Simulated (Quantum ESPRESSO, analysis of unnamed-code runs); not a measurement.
# V_F-V_F (F2 centre) in LiF (Fm-3m): configuration coordinates (+1/0) (Quantum ESPRESSO)

How strongly does a change of charge (+1/0) at V_F-V_F (F2 centre) couple to the lattice of LiF (Fm-3m)? Model: a cell of 64 host atoms with 2 F taken out.

Method: Quantum ESPRESSO plane-wave DFT, PBE, GBRV 1.5 PBE potentials; two charge states of a defect supercell and the line between their minima, in Quantum ESPRESSO 7.5.

Report form: the programs' logs are mostly left out.

## Step 1: The structure

The cell holds 62 atoms: 32 Li and 30 F. Its edges and angles: a = 8.130 Å, b = 8.130 Å, c = 8.130 Å, α = 90.0°, β = 90.0°, γ = 90.0°. It derives from LiF. Nearest the centre at fractional (0.250, 0.375, 0.375): Li18 at 1.43 Å, Li11 at 1.45 Å, Li2 at 2.48 Å, Li55 at 2.48 Å, F44 at 2.49 Å, F51 at 2.49 Å, F20 at 2.50 Å, Li32 at 2.50 Å. The cell carries charge +1.

The host's cell was relaxed beforehand at this level; the supercell's shortest repeat is 8.1 Å, and it is sampled at the zone centre.

## Step 2: Relaxation at charge +1

Each charge is relaxed from slightly displaced atoms, without symmetry and at a held total moment; a net charge is offset by a uniform background.

Contents of pw.in:

```
&CONTROL
  calculation = 'relax'
  prefix = 'pwscf'
  outdir = './tmp'
  pseudo_dir = './pseudo'
  tprnfor = .true.
  disk_io = 'low'
  nstep = 90
  forc_conv_thr = 0.00047
  etot_conv_thr = 0.0001
/
&SYSTEM
  ibrav = 0
  nat = 62
  ntyp = 2
  ecutwfc = 45
  ecutrho = 360
  nbnd = 161
  occupations = 'smearing'
  smearing = 'fd'
  degauss = 0.00073499
  nspin = 2
  starting_magnetization(1) = 0.1667
  starting_magnetization(2) = 0.0714
  tot_magnetization = 1
  tot_charge = 1
  nosym = .true.
/
&ELECTRONS
  conv_thr = 6d-08
  electron_maxstep = 100
  mixing_beta = 0.3
/
&IONS
  ion_dynamics = 'bfgs'
/
ATOMIC_SPECIES
Li     6.9400 li_pbe_v1.4.uspp.F.UPF
F     18.9984 f_pbe_v1.4.uspp.F.UPF
CELL_PARAMETERS angstrom
   8.1304333854    0.0000000000    0.0000000000
   0.0000000000    8.1304333854    0.0000000000
   0.0000000000    0.0000000000    8.1304333854
ATOMIC_POSITIONS angstrom
Li     0.0170838753   -0.0089737137    0.0399285345
Li    -0.0018010304    2.0297015240    2.0650943686
Li     2.0251457755    0.0055699555    2.0220752064
Li     2.0246027869    2.0438524582    0.0004224980
F      0.0056342295   -0.0109207297    2.0380465743
F      0.0088902427    2.0521668604    0.0028295764
F      2.0238823031    0.0076718439   -0.0039779849
Li    -0.0063777323    0.0062654588    4.0558793463
[... 50 atom lines left out ...]
F      4.0541618509    4.0475401276    6.1009810468
F      4.0845672830    6.0695606308    4.0805364926
F      6.0984637379    4.0534751980    4.0791384444
F      6.1159491492    6.1000921674    6.0934066618
K_POINTS gamma
```

Started as:

```bash
$ OMP_NUM_THREADS=1 mpirun -n 4 pw.x -in pw.in > pw.out
```

The job ended after 6.6 min (4 MPI ranks of Arm Neoverse V1, shared host; peak memory 0.97 GiB).

The steps of the relaxation:

```
step  energy less that of the first step (eV)
   0                                   0.0000
   1                                  -0.2759
   2                                  -0.5057
   3                                  -0.7303
   4                                  -0.8466
   5                                  -0.8569
   6                                  -0.8707
   7                                  -0.8892
   8                                  -0.9039
   9                                  -0.9059
  10                                  -0.9071
  11                                  -0.9084
  12                                  -0.9095
  13                                  -0.9098
  14                                  -0.9100
  15                                  -0.9103
```

The atoms that moved most (Å):

```
atom      dx      dy      dz  length
Li18  -0.009   0.147  -0.129   0.196
Li11  -0.005  -0.125   0.120   0.173
 Li3   0.009  -0.152  -0.007   0.153
Li26   0.001   0.009   0.151   0.151
Li55   0.142  -0.038  -0.023   0.148
 Li4   0.005  -0.028  -0.146   0.148
Li27  -0.006   0.136   0.034   0.141
 Li2  -0.119   0.020  -0.010   0.121
```

Levels next to the filling edge at the end (bands from 1, the run's own zero):

```
spin  band  energy (eV)  filled by count
  up   149        0.237              yes
  up   150        0.323              yes
  up   151        0.340              yes
  up   152        0.342              yes
  up   153        5.864              yes
  up   154        7.325               no
  up   155        9.575               no
  up   156       10.599               no
  up   157       10.701               no
  up   158       10.874               no
down   148        0.237              yes
down   149        0.244              yes
down   150        0.328              yes
down   151        0.344              yes
down   152        0.347              yes
down   153        7.098               no
down   154        8.317               no
down   155        9.748               no
down   156       10.838               no
down   157       10.963               no
```

From the first step to the last the energy fell by 0.910 eV, and the largest move was 0.20 Å (Li18).

## Step 3: Relaxation at charge 0

The state with one electron more starts from the ideal cell with other random displacements.

Contents of pw.in:

```
&CONTROL
  calculation = 'relax'
  prefix = 'pwscf'
  outdir = './tmp'
  pseudo_dir = './pseudo'
  tprnfor = .true.
  disk_io = 'low'
  nstep = 90
  forc_conv_thr = 0.00047
  etot_conv_thr = 0.0001
/
&SYSTEM
  ibrav = 0
  nat = 62
  ntyp = 2
  ecutwfc = 45
  ecutrho = 360
  nbnd = 161
  occupations = 'smearing'
  smearing = 'fd'
  degauss = 0.00073499
  nosym = .true.
/
&ELECTRONS
  conv_thr = 6d-08
  electron_maxstep = 100
  mixing_beta = 0.5
/
&IONS
  ion_dynamics = 'bfgs'
/
ATOMIC_SPECIES
Li     6.9400 li_pbe_v1.4.uspp.F.UPF
F     18.9984 f_pbe_v1.4.uspp.F.UPF
CELL_PARAMETERS angstrom
   8.1304333854    0.0000000000    0.0000000000
   0.0000000000    8.1304333854    0.0000000000
   0.0000000000    0.0000000000    8.1304333854
ATOMIC_POSITIONS angstrom
Li    -0.0092032309    0.0080752864   -0.0041289048
Li     0.0026888564    2.0412439980    2.0281510438
[... 8 atom lines left out ...]
Li     2.0464007123    2.0281493715    4.1003122647
[... 6 atom lines left out ...]
Li     2.0376325549    4.0773007124    2.0128438931
[... 25 atom lines left out ...]
F      4.0778100977    2.0653391659    4.0670433638
[... 6 atom lines left out ...]
F      4.0619017828    4.0617542098    2.0253638729
[... 3 atom lines left out ...]
Li     4.0680072805    4.0431818914    4.0715881114
[... 6 atom lines left out ...]
F      6.0862323939    6.1006624406    6.1021175152
K_POINTS gamma
```

Run time: 3.8 min. Hardware: 4 MPI ranks; peak memory 0.9 GiB.

The steps of the relaxation:

```
step  energy less that of the first step (eV)
   0                                   0.0000
   1                                  -0.0465
   2                                  -0.0896
   3                                  -0.1414
   4                                  -0.1956
   5                                  -0.2338
   6                                  -0.2417
   7                                  -0.2507
   8                                  -0.2614
   9                                  -0.2644
  10                                  -0.2658
  11                                  -0.2668
  12                                  -0.2679
  13                                  -0.2690
  14                                  -0.2694
  15                                  -0.2696
  16                                  -0.2698
  17                                  -0.2700
```

The atoms that moved most (Å):

```
atom      dx      dy      dz  length
 F44   0.076  -0.086   0.051   0.126
 F51   0.092   0.049  -0.037   0.111
Li11  -0.013  -0.085   0.055   0.102
Li18  -0.002   0.072  -0.063   0.096
 F20  -0.079   0.047  -0.022   0.095
 Li4  -0.023   0.003  -0.084   0.087
 F13  -0.067  -0.043   0.032   0.086
 Li2  -0.043   0.034   0.054   0.077
```

Levels next to the filling edge at the end (bands from 1, the run's own zero):

```
spin  band  energy (eV)  filled by count
both   149        0.166              yes
both   150        0.285              yes
both   151        0.293              yes
both   152        0.295              yes
both   153        6.315              yes
both   154        7.587               no
both   155        9.569               no
both   156       10.506               no
both   157       10.672               no
both   158       10.826               no
```

From the first step to the last the energy fell by 0.270 eV, and the largest move was 0.13 Å (F44).

## Step 4: Single points along the line

The straight line between the two minima reduces the change of structure to one coordinate; points past both ends test how harmonic the wells are.

R(λ) = R₀ + λ (R₁ − R₀), centre of mass held: λ = 0 is the minimum of charge 0, λ = 1 that of charge +1. One of the runs, charge +1 at λ = 0:

Contents of pw.in:

```
&CONTROL
  calculation = 'scf'
  prefix = 'pwscf'
  outdir = './tmp'
  pseudo_dir = './pseudo'
  tprnfor = .true.
  disk_io = 'low'
/
&SYSTEM
  ibrav = 0
  nat = 62
  ntyp = 2
  ecutwfc = 45
  ecutrho = 360
  nbnd = 161
  occupations = 'smearing'
  smearing = 'fd'
  degauss = 0.00073499
  nspin = 2
  starting_magnetization(1) = 0.1667
  starting_magnetization(2) = 0.0714
  tot_magnetization = 1
  tot_charge = 1
  nosym = .true.
/
&ELECTRONS
  conv_thr = 6d-08
  electron_maxstep = 100
  mixing_beta = 0.3
  startingpot = 'file'
  startingwfc = 'file'
/
ATOMIC_SPECIES
Li     6.9400 li_pbe_v1.4.uspp.F.UPF
F     18.9984 f_pbe_v1.4.uspp.F.UPF
CELL_PARAMETERS angstrom
   8.1304333854    0.0000000000    0.0000000000
   0.0000000000    8.1304333854    0.0000000000
   0.0000000000    0.0000000000    8.1304333854
ATOMIC_POSITIONS angstrom
Li     0.0005637101    0.0081989961    0.0144599541
Li    -0.0402155560    2.0747497827    2.0822086404
[... 8 atom lines left out ...]
Li     2.0334490771    1.9431609489    4.1557710585
[... 6 atom lines left out ...]
Li     2.0353986034    4.1491636782    1.9499863793
[... 5 atom lines left out ...]
Li    -0.0393352438    4.0173649034    4.0229230589
[... 7 atom lines left out ...]
Li     4.1082177095    2.0736622107    2.0818766740
[... 22 atom lines left out ...]
Li     4.1071719270    4.0165783888    4.0239636340
[... 6 atom lines left out ...]
F      6.0996456880    6.0889536961    6.0961650283
K_POINTS gamma
```

It took 38 s on 4 MPI ranks; peak memory 0.85 GiB; 2.5 min of CPU time.

Energies over each state's relaxed minimum (eV):

```
   λ  Q (amu½ Å)  charge +1  charge 0
-0.5      -0.658     1.1669    0.1208
   0       0.000     0.5124    0.0000
0.33       0.434     0.2271    0.0536
0.67       0.881     0.0535    0.2135
   1       1.316     0.0000    0.4639
 1.5       1.973     0.1302    1.0042
```

The 10 points took 4.7 min together.

## Step 5: Configuration-coordinate diagram

Each curve is fitted by a parabola E = ½ Ω² Q² through its minimum; S = relaxation energy / ħΩ.

ΔQ = 1.316 amu½ Å, ΔR = 0.364 Å, modal mass 13.1 amu.

```
    state  ħΩ (meV)  relaxation energy (eV)      S  largest miss (meV)
charge +1      50.0                   0.512  10.25                 5.1
 charge 0      46.6                   0.464   9.95                13.4
```

## Step 6: Results

```json
{
 "ΔQ": "1.32 amu½ Å",
 "relaxation energy of charge plus 1": "0.51 eV",
 "relaxation energy of charge 0": "0.46 eV",
 "Huang–Rhys factor of charge 0": "9.9"
}
```

The change of charge moves the atoms by ΔQ = 1.32 amu½ Å, and the cell's lattice takes up 0.51 eV (charge +1) and 0.46 eV (charge 0). From the minimum of charge 0 to that of charge +1 the largest moves are 0.09 to 0.11 Å, by 4 F and 4 Li atoms, 2.5 to 2.6 Å from the defect's centre. These are differences at fixed charge from uncorrected cell energies; ions beyond the cell can't answer, so in an ionic host they are too small. No level is placed here, since that needs the host's edges and a correction. The runs told in this session's steps took 15 min of wall time together, on 4 MPI ranks. Limits: one start from small random displacements, which can miss a deeper distorted minimum; one cell of 62 atoms at the zone centre, images 8.1 Å apart; that one point can miss the host's band edges, so a level near an edge may be bound by the sampling alone; PBE makes the gap too small and tends to spread out bound carriers.

[Logs are printed without paths, hosts, clocks, repeated set-up lines and the standing remarks that a program may print on its own settings, such as how far it seeks lower states.]

[Hosts, paths, dates, database ids (printed as entryN), source tags and the programs' standing remarks are cut or masked in the printed files.]
